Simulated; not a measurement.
# Quasiparticle gap of AlP (zincblende (110) film, 5 layers)

How far does one-shot GW move the LDA gap of AlP (zincblende (110) film, 5 layers)?

Calculated with an electronic-structure code; LDA, then G0W0 on it, plane waves, PAW.

## 1. Starting point

The cell holds 10 atoms: 5 Al and 5 P. Cell: a = 3.854 Å, b = 5.451 Å, c = 39.200 Å, α = 90.0°, β = 90.0°, γ = 90.0°. It derives from AlP. Vacuum lies along c.

As a file:

```cif
data_structure
_symmetry_space_group_name_H-M 'P 1'
_symmetry_Int_Tables_number 1
_cell_length_a 3.8544
_cell_length_b 5.4510
_cell_length_c 39.2000
_cell_angle_alpha 90.000
_cell_angle_beta 90.000
_cell_angle_gamma 90.000
_cell_volume 823.61
loop_
_atom_site_label
_atom_site_type_symbol
_atom_site_fract_x
_atom_site_fract_y
_atom_site_fract_z
_atom_site_occupancy
Al1 Al 0.00000 0.05484 0.41356 1
P2 P 0.50000 0.25777 0.39776 1
Al3 Al 0.50000 0.47676 0.44929 1
P4 P 0.00000 0.72661 0.45119 1
Al5 Al 0.00000 0.98188 0.50000 1
P6 P 0.50000 0.23617 0.50000 1
Al7 Al 0.50000 0.47676 0.55071 1
P8 P 0.00000 0.72661 0.54881 1
Al9 Al 0.00000 0.05484 0.58644 1
P10 P 0.50000 0.25777 0.60224 1
```

The structure was relaxed with LDA (ions only). The runs that relaxed it are not among those shown. The Coulomb interaction is cut off across the vacuum.

## 2. The LDA band structure

Levels along a band path, at the cheap level, show where the edges lie and whether the meshes to come will hold them.

This step: DFT, LDA, plane waves, PAW; PAW set soft_1.

Input file input.yaml:

```yaml
crystal:
  lattice:
    - [3.8544390642, 0.0, 0.0]
    - [0.0, 5.451, 0.0]
    - [0.0, 0.0, 39.2]
  atoms:
    - { symbol: Al, position: [0.0, 0.0548400887, 0.4135575912] }
    - { symbol: P, position: [0.5, 0.2577669163, 0.3977603156] }
    - { symbol: Al, position: [0.5, 0.4767593414, 0.4492904226] }
    - { symbol: P, position: [0.0, 0.7266113576, 0.4511947994] }
    - { symbol: Al, position: [0.0, -0.0181244554, 0.5] }
    - { symbol: P, position: [0.5, 0.2361690473, 0.5] }
    - { symbol: Al, position: [0.5, 0.4767593414, 0.5507095774] }
    - { symbol: P, position: [0.0, 0.7266113576, 0.5488052006] }
    - { symbol: Al, position: [0.0, 0.0548400887, 0.5864424088] }
    - { symbol: P, position: [0.5, 0.2577669163, 0.6022396844] }
  periodic: [true, true, false]
kpoints:
  mp_grid: { grid: [6, 4, 1] }
  band_path:
    path: [[0, 0, 0], [0.5, 0, 0], [0.5, 0.5, 0], [0, 0.5, 0], [0, 0, 0]]
    npoints: 10
hamiltonian:
  xc: lda
  pseudopotentials: { kind: paw, paw: { folder: soft_1 }, xc_functional: pbe }
scf:
  occupations: { method: fermi_dirac, width: 0.02 }
  n_extra_bands: 7
output:
  eigenvalues: true
  write_density: true
  write_potential: true
  elf: true
  volumetric_format: npy
```

Started as:

```sh
dft run input.yaml --threads 8 --pin off --max-ram 17510MiB --backend cpu --events-out ev --progress --plain --runs-dir out
```

Numbers of over 12 decimals in the logs are rounded to 6 here.

The log of the run:

```text
scf.n_extra_bands = 7 over 20 filled bands (N_el = 40.0): the run solves 27 bands
Engine: dft, aarch64-unknown-linux-gnu
Pseudopotentials: kind: paw
Pseudopotential: Al, paw, valence charge 3, recommended cutoff 420 eV (normal), soft_1/Al.paw
Pseudopotential: P, paw, valence charge 5, recommended cutoff 420 eV (normal), soft_1/P.paw
Functional definition: SPW92
  exchange = slater_x
  correlation = pw_c
Crystal: 10 atoms, lattice volume = 823.613 Å³
Basis set: ecut = 420 eV, 16101 PW (Γ)
Bands: 27, of which v1, the nominal top of the filled ones, is band 20 counted from 1 (19 counted from 0)
Symmetry: 4 space group operations
Space group: Pmm2 (ITA 25), of the structure as read, at distance tolerance 9.4e-5 Å
k-points: 12 of 24 (time reversal used)
Non-local potential: Al, projectors of the file, l = 0: 2, l = 1: 2, l = 2: 1
Non-local potential: P, projectors of the file, l = 0: 2, l = 1: 2, l = 2: 1
PAW form: soft (Blöchl's): semilocal exchange-correlation on the pseudo side does not see the compensation charge
PAW frozen core: Al, regenerated for the run's functional, and the local potential with it (the file was generated under x = pbe(κ = 0.804, μ = 0.219515), c = pbe(β = 0.066725))
PAW frozen core: P, regenerated for the run's functional, and the local potential with it (the file was generated under x = pbe(κ = 0.804, μ = 0.219515), c = pbe(β = 0.066725))
PAW one-centre angular grid: Al, 110 points (default); XC on 64 Gauss nodes
PAW one-centre angular grid: P, 110 points (default); XC on 64 Gauss nodes
Initial density: superposition of atomic densities (neutral atoms: chi_scale 0, normalization atom)
Initial wavefunctions: pseudopotential atomic-orbital guess
Functional: x = slater, c = lda
SCF iter   1: F=—  HF=-6200.322798 eV  |F-HF|=—  |Δ(HF+E_count)|=         —  Δρ=2.44e-2  dr2=8.37e0  ethr=3.10e-3  ⟨swp⟩=14.4  Hψ=2971  notcnv=0
preconditioner: auto → Resta (q_TF=auto, 1.648 Å⁻¹)  ε∞=2.0  [insulator: Δε(μ)=1.774 eV  Ē_g=8.050 eV  σ=0.020 eV  W_gap=1.00  n_scr=56 (ndim 8)  ℏωp=8.2 eV  f_vac=0.685  D(μ)=0.00/eV (n_scr^D=0)  ε∞_Penn≈2.0  vacuum switching on, ρ_ref=4.7e-3 e/Å³]
SCF iter   2: F=—  HF=-6197.593269 eV  |F-HF|=—  |Δ(HF+E_count)|=    2.73e0  Δρ=9.61e-3  dr2=7.75e-1  ethr=3.10e-3  ⟨swp⟩=3.8  Hψ=817  notcnv=0  defer=22
SCF iter   3: F=—  HF=-6197.356072 eV  |F-HF|=—  |Δ(HF+E_count)|=   2.37e-1  Δρ=2.91e-3  dr2=7.08e-2  ethr=1.94e-3  ⟨swp⟩=3.3  Hψ=602  notcnv=0  defer=22
SCF iter   4: F=—  HF=-6197.340198 eV  |F-HF|=—  |Δ(HF+E_count)|=   1.59e-2  Δρ=6.10e-4  dr2=1.37e-2  ethr=1.77e-4  ⟨swp⟩=3.8  Hψ=753  notcnv=0  defer=22
SCF iter   5: F=—  HF=-6197.338439 eV  |F-HF|=—  |Δ(HF+E_count)|=   1.76e-3  Δρ=2.65e-4  dr2=3.12e-3  ethr=3.43e-5  ⟨swp⟩=4.0  Hψ=629  notcnv=0  defer=22
SCF iter   6: F=—  HF=-6197.338060 eV  |F-HF|=—  |Δ(HF+E_count)|=   3.80e-4  Δρ=1.21e-4  dr2=1.23e-4  ethr=7.81e-6  ⟨swp⟩=3.0  Hψ=601  notcnv=0  defer=22
SCF iter   7: F=—  HF=-6197.338115 eV  |F-HF|=—  |Δ(HF+E_count)|=   5.54e-5  Δρ=2.47e-5  dr2=7.98e-6  ethr=3.07e-7  ⟨swp⟩=2.8  Hψ=630  notcnv=0  defer=22
SCF iter   8: F=—  HF=-6197.338016 eV  |F-HF|=—  |Δ(HF+E_count)|=   9.91e-5  Δρ=7.19e-6  dr2=8.11e-7  ethr=1.99e-8  ⟨swp⟩=3.1  Hψ=697  notcnv=0  defer=22
SCF iter   9: F=-6197.338016 eV  HF=-6197.338016 eV  |F-HF|=4.26e-9  |Δ(HF+E_count)|=   4.69e-8  Δρ=1.96e-6  dr2=5.64e-8  ethr=2.50e-10  ⟨swp⟩=18.3  Hψ=1941  notcnv=0
SCF 1 converged in 9 iterations: F = -6197.338016 eV  dr2 = 5.64e-8
  greatest PAW one-centre occupation: 0.790 electrons in one spin orbital (limit 2), on the P atom at site 9 (counted from 0), in its partial waves of l = 0
NSCF: frozen V_eff on 41 k-points
WARN: The output density's exchange-correlation potential varies sharply where the density is thin. Do not read a vacuum level from v_tot or v_xc, or from such a field of the output density. On a cell that repeats whose density bears no net charge and no dipole along the vacuum's axis use v_es (v_loc + v_h of the components); under efield.dipole_correction with no amplitude use v_es + v_field, which holds any externa [...]
SCF converged after 9 iterations
Free energy (F): -6197.338016 eV
Harris-Foulkes:  -6197.338016 eV  (|F-HF|=4.26e-9)
Internal energy: -6197.338016 eV  (E = F + TS)
E sigma→0 (E₀):  -6197.338016 eV
Fermi energy:    -5.414535 eV
--- Per-component energies (eV) ---
  E_band       = -403.815899
  E_kinetic    = 455.446971
  E_local      = -46116.944312  (includes V_loc(G=0)·N_el)
  E_nonlocal   = 223.369355
  E_hartree    = 22772.980796
  E_xc         = -545.610826
  E_vxc        = -450.647662  (∫ρ·V_xc dr)
  E_paw        = -4872.988530  (= ΣΔE_a)
  E_vpaw       = -60.981254  (= ΣTr[D̂ρ^β])
  E_aug_tail   = -0.000018  (compensation charges beyond the density's cutoff)
  E_ewald      = 21885.543208
  E_core_change = 0.865341  (= ΣΔE_core)
  E_smearing   = -0.000000  (= −TS)
  E_closure    = 0.000000  (closes the sum)
  Σ components = -6197.338016   (vs F -6197.338016, Δ=0.00e0)
--- Band table (eV; the first three rows and the last of 12) ---
  k-point 0: bands = [... 16 lower, -6.1971, -6.1487, -6.0953, -5.8874, -4.2155, -3.5107, -3.3893, -2.6685, ... 3 higher]
  k-point 1: bands = [... 16 lower, -6.4626, -6.3360, -6.2895, -5.9694, -3.9001, -3.2714, -3.0747, -2.7806, ... 3 higher]
  k-point 2: bands = [... 16 lower, -6.6940, -6.5576, -6.2673, -6.2463, -3.4036, -3.2927, -3.0096, -2.6060, ... 3 higher]
  k-point 11: bands = [... 16 lower, -7.1469, -6.9338, -6.2573, -6.0254, -3.8792, -3.2003, -2.4225, -2.1830, ... 3 higher]
```

The job ended after 13 s (8 threads of Arm Neoverse V1, shared host; peak memory 1.7 GiB).

The column dr2 measures how far the density is from self-consistency, as an energy; F and HF (Harris–Foulkes) agree once it is small.

This step gave:

```
filled bands                    : 20
gap                             : 0.9449 eV
valence top at                  : Γ
conduction bottom at            : X
least direct gap                : 1.207 eV
cell height                     : 39.2 Å
thickness between outer atoms   : 8.016 Å
ionisation potential (top face) : 5.887 eV
electron affinity (top face)    : 4.942 eV
```

The gap is indirect, with the least direct gap 0.26 eV higher.

Electronic bands along the path, in eV, zero at the top of the highest nominally filled band:

| point | band 17 | band 18 | band 19 | band 20 | band 21 | band 22 | band 23 | band 24 |
| --- | --- | --- | --- | --- | --- | --- | --- | --- |
| Γ | -0.31 | -0.26 | -0.21 | 0.00 | 1.67 | 2.38 | 2.50 | 3.22 |
| halfway | -1.28 | -1.00 | -0.67 | -0.24 | 2.27 | 2.31 | 3.38 | 3.40 |
| X | -1.36 | -1.26 | -0.66 | -0.26 | 0.94 | 1.71 | 2.44 | 2.58 |
| halfway | -1.32 | -1.04 | -0.58 | -0.18 | 1.60 | 1.86 | 3.16 | 3.19 |
| S | -1.26 | -1.05 | -0.37 | -0.14 | 2.01 | 2.69 | 3.46 | 3.70 |
| halfway | -0.95 | -0.81 | -0.49 | -0.13 | 2.66 | 2.81 | 3.84 | 3.86 |
| Y | -0.81 | -0.67 | -0.38 | -0.36 | 2.48 | 2.59 | 2.88 | 3.28 |
| halfway | -0.58 | -0.45 | -0.40 | -0.08 | 1.99 | 2.62 | 2.81 | 3.11 |
| Γ | -0.31 | -0.26 | -0.21 | 0.00 | 1.67 | 2.38 | 2.50 | 3.22 |

ELF in the cb plane at fractional x = 0.000, with atoms of Al and P within 0.2 Å of it. It is the smooth field of the valence electrons, not physical close to the nuclei.

Ten even steps from '0' (0.00) to '9' (0.93), each cell a mean:
```
00000000000000000002222379988872205887898522
00000000000000000001236999989996149998899974
00000000000000000000136899626998469983389974
00000000000000000000025787102886348850058863
00000000000000000000002577313774126751167631
00000000000000000000000257877752013677776310
00000000000000000000000025777520001367763100
00000000000000000000000001343100000124421000
00000000000000000000000000110000000001100000
00000000000000000000111211000000110000011221
00000000000000000001233332100012221100123333
00000000000000000002331112210123332100121112
00000000000000000012320302322221112222330220
00000000000000000012311215655530201455663120
```
Columns run along c (16.0 Å, from fractional 0.20 to 0.61 of the cell), rows up along b (5.5 Å). Atoms in or near the plane, at fractional coordinates: Al at (0.41, 0.05), P at (0.45, 0.73), Al at (0.50, 0.98), P at (0.55, 0.73), Al at (0.59, 0.05).

Electrostatic potential energy in the cb plane at fractional x = 0.000, with atoms of Al and P within 0.2 Å of it. With pseudopotentials it is smooth inside the atoms' cores, unlike the true potential.

Ten even steps from '0' (-40 eV) to '9' (0 eV), each cell a mean:
```
99999999999999999998754546788756984688875444
99999999999999999999876677535764545764467667
99999999999999999999998874000477667610016888
99999999999999999999999972000278888500005899
99999999999999999999999983000489998610016999
99999999999999999999999987424799999863368999
99999999999999999999999999888999999988889999
99999999999999999999999999999999999999999999
99999999999999999999999999999999999999999999
99999999999999999999998889999999999999998889
99999999999999999999986668899998889999987667
99999999999999999999854545889887667899874454
99999999999999999998748964789864545789855995
99999999999999999998747964788756984688855995
```
Columns run along c (16.0 Å, from fractional 0.20 to 0.61 of the cell; values clipped at the 3rd and 97th percentile), rows up along b (5.5 Å). Atoms in or near the plane, at fractional coordinates: Al at (0.41, 0.05), P at (0.45, 0.73), Al at (0.50, 0.98), P at (0.55, 0.73), Al at (0.59, 0.05).

## 3. The quasiparticle correction

Now the one-shot GW correction: screening in the RPA, then the self-energy of the levels asked for. This step takes PAW set soft_1 files.

This step: G0W0 on LDA, plane waves, PAW; PAW set soft_1.

input.yaml, the sections that differ from step 2:

```yaml
kpoints:
  mp_grid: { grid: [4, 2, 1] }
scf:
  occupations: { method: fixed }
  convergence: { dr2_threshold: 1.0e-10 }
gw:
  n_empty_bands: 661
  ecut_chi: 50.0
  qp_bands: [v3, c3]
  qp_kpoints: band_edges
  screening: { model: contour_deformation }
# crystal, hamiltonian: as in step 2
# output: removed
```

The log of the run:

```text
[...]
Crystal: 10 atoms, lattice volume = 823.613 Å³
Basis set: ecut = 420 eV, 16101 PW (Γ)
Bands: 30, of which v1, the nominal top of the filled ones, is band 20 counted from 1 (19 counted from 0)
Symmetry: 4 space group operations
[...]
k-points: 6 of 8
[...]
SCF iter   1: F=—  HF=-6200.264942 eV  |F-HF|=—  |Δ(HF+E_count)|=         —  Δρ=2.45e-2  dr2=8.42e0  ethr=3.10e-3  ⟨swp⟩=7.2  Hψ=1073  notcnv=0  defer=45
[...]
SCF iter  12: F=-6197.248614 eV  HF=-6197.248614 eV  |F-HF|=4.55e-12  |Δ(HF+E_count)|=  1.05e-10  Δρ=5.53e-8  dr2=3.90e-11  ethr=1.00e-12  ⟨swp⟩=21.0  Hψ=1574  notcnv=0
SCF 1 converged in 12 iterations: F = -6197.248614 eV  dr2 = 3.90e-11
[...]
NSCF: frozen V_eff on 6 k-points
G₀W₀ screening: q 1/6
[... further progress lines ...]
SCF converged after 12 iterations
Free energy (F): -6197.248614 eV
[...]
Internal energy: -6197.248614 eV  (E = F + TS)
E sigma→0 (E₀):  -6197.248614 eV
Fermi energy:    -5.881746 eV
[...]
--- Band table (eV; the first three rows and the last of 6) ---
  k-point 0: bands = [... 16 lower, -6.1933, -6.1443, -6.0910, -5.8817, -4.2169, -3.5139, -3.3898, -2.6676, ... 6 higher]
  k-point 1: bands = [... 16 lower, -6.6910, -6.5501, -6.2639, -6.2446, -3.4057, -3.2943, -3.0104, -2.6079, ... 6 higher]
  k-point 2: bands = [... 16 lower, -7.1621, -6.8810, -6.5515, -6.1271, -3.6151, -3.5798, -2.5039, -2.4893, ... 6 higher]
  k-point 5: bands = [... 16 lower, -7.1420, -6.9292, -6.2526, -6.0192, -3.8811, -3.2022, -2.4199, -2.1838, ... 6 higher]
--- G₀W₀: contour deformation, 6 samples at zero and on the imaginary axis and 1 off it, 8 q-points, 661 empty bands' worth ---
  eigenvalues of the whole cell's RPA ε∞ on this k-mesh (on a slab, of 1 + 4πα/V) = 1.2296, 2.8212, 3.8336; static W/v taken at q = 0 is 0.459888
  gw.qp_kpoints: band_edges: 6 of 6 stored k-points solved, in 1 pass; an edge of the gap read off the rows below is read off those points alone
    ik  band        ε_KS         Σx   Σc(E_QP)       V_xc       Z   E_QP_lin       E_QP  E_QP is
     0    18     -6.1443   -16.0636     1.8147   -13.9831  0.7332    -6.4120    -6.4102  root
     0    19     -6.0910   -15.3432     1.6784   -13.4286  0.7319    -6.3286    -6.3272  root
     0    20     -5.8817   -15.9924     1.7273   -14.0364  0.7407    -6.1116    -6.1103  root
     0    21     -4.2169    -5.9775    -3.3976    -9.9471  0.7585    -3.6360    -3.6449  root
     0    22     -3.5139    -6.0783    -3.6977   -10.4866  0.7505    -2.7874    -2.8033  root
     0    23     -3.3898    -6.3416    -3.4887   -10.4616  0.7533    -2.7456    -2.7585  root
     1    18     -6.5501   -15.9693     1.9187   -13.7544  0.7301    -6.8486    -6.8463  root
     1    19     -6.2639   -15.0322     1.7710   -12.9764  0.7258    -6.5510    -6.5487  root
     1    20     -6.2446   -14.9371     1.7324   -12.9204  0.7219    -6.5314    -6.5290  root
     1    21     -3.4057    -6.0706    -3.6284   -10.3406  0.7508    -2.7503    -2.7642  root
     1    22     -3.2943    -6.5790    -3.6219   -10.8977  0.7511    -2.5808    -2.5974  root
     1    23     -3.0104    -7.1088    -3.7490   -11.6526  0.7502    -2.1908    -2.2155  root
     2    18     -6.8810   -15.1535     1.9234   -12.9087  0.7201    -7.2057    -7.2022  root
     2    19     -6.5515   -14.8041     1.8983   -12.5384  0.7160    -6.9237    -6.9189  root
     2    20     -6.1271   -14.6362     1.6942   -12.6667  0.7247    -6.4046    -6.4024  root
     2    21     -3.6151    -6.2080    -3.4359   -10.2067  0.7448    -3.0423    -3.0522  root
     2    22     -3.5798    -6.6106    -3.4993   -10.7203  0.7451    -2.9574    -2.9694  root
     2    23     -2.5039    -6.3202    -3.8118   -10.8580  0.7482    -1.7584    -1.7779  root
     3    18     -6.6895   -14.9054     1.7995   -12.8308  0.7210    -6.9668    -6.9645  root
     3    19     -6.3780   -15.0037     1.8730   -12.7912  0.7166    -6.7215    -6.7176  root
     3    20     -6.0162   -15.0260     1.7407   -12.9975  0.7237    -6.3064    -6.3040  root
     3    21     -3.2277    -5.7577    -3.6553   -10.0222  0.7427    -2.6058    -2.6185  root
     3    22     -3.0756    -5.8367    -3.7770   -10.2524  0.7410    -2.4216    -2.4368  root
     3    23     -2.0489    -6.2678    -3.9719   -10.9721  0.7423    -1.2955    -1.3166  root
     4    18     -7.1476   -14.8425     1.8027   -12.7723  0.7294    -7.4171    -7.4152  root
     4    19     -6.5477   -14.6200     1.9966   -12.2107  0.7038    -6.9680    -6.9604  root
     4    20     -6.1436   -14.7223     1.7359   -12.6874  0.7175    -6.4454    -6.4426  root
     4    21     -4.9440    -6.3814    -3.1260   -10.0203  0.7561    -4.4244    -4.4311  root
     4    22     -4.1834    -5.5750    -3.4400    -9.5634  0.7475    -3.6277    -3.6350  root
     4    23     -3.4460    -5.2431    -3.5423    -9.3279  0.7650    -2.8956    -2.9036  root
     5    18     -6.9292   -14.8850     1.9233   -12.6080  0.7175    -7.2865    -7.2830  root
     5    19     -6.2526   -15.1876     1.8430   -13.0212  0.7242    -6.5792    -6.5760  root
     5    20     -6.0192   -14.8670     1.7426   -12.8505  0.7196    -6.2953    -6.2931  root
     5    21     -3.8811    -6.0541    -3.4859   -10.1363  0.7495    -3.2741    -3.2849  root
     5    22     -3.2022    -6.1618    -3.6425   -10.4447  0.7351    -2.5485    -2.5619  root
     5    23     -2.4199    -7.4988    -3.6825   -11.9289  0.7513    -1.6526    -1.6722  root
```

Wall time 5.1 min (8 threads); peak memory 14 GiB.

Numbers from this step:

```yaml
bands_summed: 681
plane_waves_in_the_screening_matrix: 663
q_points_in_the_mesh: 8
g0w0_gap_on_the_mesh: 1.679 eV
k_of_the_valence_top: 0, 0, 0
k_of_the_conduction_bottom: -0.5, 0, 0
starting_gap_on_the_mesh: 0.9378 eV
z_at_the_valence_top: 0.7407
z_at_the_conduction_bottom: 0.7561
least_direct_g0w0_gap_on_the_computed_points: 2.012 eV
```

The gap on the mesh goes from 0.94 eV to 1.68 eV, a correction of +0.74 eV. Between the two edge states, bare exchange in place of the xc potential would open the gap by 5.59 eV, and correlation takes back 4.85 eV.

Limits: finite bands, cutoff and mesh; coarse mesh for a sheet. v1 is the top filled band, c1 the lowest empty one. The levels before and after the correction (eV, zero at the valence-band top of each column):

|  | conduction bottom | valence top |
| --- | --- | --- |
| Kohn-Sham | 0.94 | 0.00 |
| G0W0 | 1.68 | 0.00 |

|  | level | occupation | energy (eV) |
| --- | --- | --- | --- |
| Kohn-Sham | Γ v3 | 2 | -0.263 |
| Kohn-Sham | Γ v2 | 2 | -0.209 |
| Kohn-Sham | Γ v1 | 2 | 0.000 |
| Kohn-Sham | Γ c1 | 0 | 1.665 |
| Kohn-Sham | Γ c2 | 0 | 2.368 |
| Kohn-Sham | Γ c3 | 0 | 2.492 |
| Kohn-Sham | (-0.5 0 0) v3 | 2 | -1.266 |
| Kohn-Sham | (-0.5 0 0) v2 | 2 | -0.666 |
| Kohn-Sham | (-0.5 0 0) v1 | 2 | -0.262 |
| Kohn-Sham | (-0.5 0 0) c1 | 0 | 0.938 |
| Kohn-Sham | (-0.5 0 0) c2 | 0 | 1.698 |
| Kohn-Sham | (-0.5 0 0) c3 | 0 | 2.436 |
| G0W0 | Γ v3 | 2 | -0.300 |
| G0W0 | Γ v2 | 2 | -0.217 |
| G0W0 | Γ v1 | 2 | 0.000 |
| G0W0 | Γ c1 | 0 | 2.465 |
| G0W0 | Γ c2 | 0 | 3.307 |
| G0W0 | Γ c3 | 0 | 3.352 |
| G0W0 | (-0.5 0 0) v3 | 2 | -1.305 |
| G0W0 | (-0.5 0 0) v2 | 2 | -0.850 |
| G0W0 | (-0.5 0 0) v1 | 2 | -0.332 |
| G0W0 | (-0.5 0 0) c1 | 0 | 1.679 |
| G0W0 | (-0.5 0 0) c2 | 0 | 2.475 |
| G0W0 | (-0.5 0 0) c3 | 0 | 3.207 |

How the two edges are built up, in eV (the quasiparticle level is the starting level plus Σx plus Σc less Vxc):

| run | edge | start | Σx | Σc | Vxc | Z | QP |
| --- | --- | --- | --- | --- | --- | --- | --- |
| G0W0 | valence top | -5.88 | -15.99 | 1.73 | -14.04 | 0.74 | -6.11 |
| G0W0 | conduction bottom | -4.94 | -6.38 | -3.13 | -10.02 | 0.76 | -4.43 |

## 4. Results

* LDA gap: 0.94 eV, indirect
* G0W0 gap on the mesh: 1.68 eV, from k = Γ to k = (-0.500, 0.000, 0.000)
* GW settings: 4×2×1 mesh, 661 empty bands, screening to 50 eV, PAW set soft_1 files
* known limits: not at the basis limit; coarse mesh for a sheet

What this shows: G0W0 changes the gap by +0.74 eV, from 0.94 eV to 1.68 eV on the mesh: the valence edge shifts by −0.23 eV and the conduction edge by +0.51 eV on the run's own scale; in a sheet such absolute shifts are far from their band limit. Z is 0.74 and 0.76 at the edges, as usual for well-defined quasiparticles. The GW step took 5.1 min, about 24 times the 13 s of the LDA step. The run is at finite bands, cutoff and mesh; with a second rung (297 bands and 28 eV gave 1.55 eV, 681 bands and 50 eV 1.68 eV), a line in one over the bands estimates the limit at 1.78 eV on this mesh. Mesh or cutoff lie under what a gap needs, so these runs test behaviour and cost; their gaps are not to be quoted. In a film the band edges may be surface states, so its gap need not approach the bulk's. At these cutoffs the gaps of films stand short of the band limit, often by tenths of an eV, while the trend with thickness is less touched. The mesh in the plane is coarse for a sheet; gap and any exciton binding can still move on denser ones.

[Paths, hosts, dates, memory and timing lines, banners, echoed tables and standing remarks are left out of the program output.]

[Logs are printed without paths, hosts, clocks, repeated set-up lines and the standing remarks that a program may print on its own settings, such as how far it seeks lower states.]

[Runs of the session that timed out or met a known fault of the program may be left out.]

[Cells called generated may have been cut or substituted from an entry of the Crystallography Open Database or the Materials Project.]

[Hosts, paths, dates, database ids (printed as entryN), source tags and the programs' standing remarks are cut or masked in the printed files.]
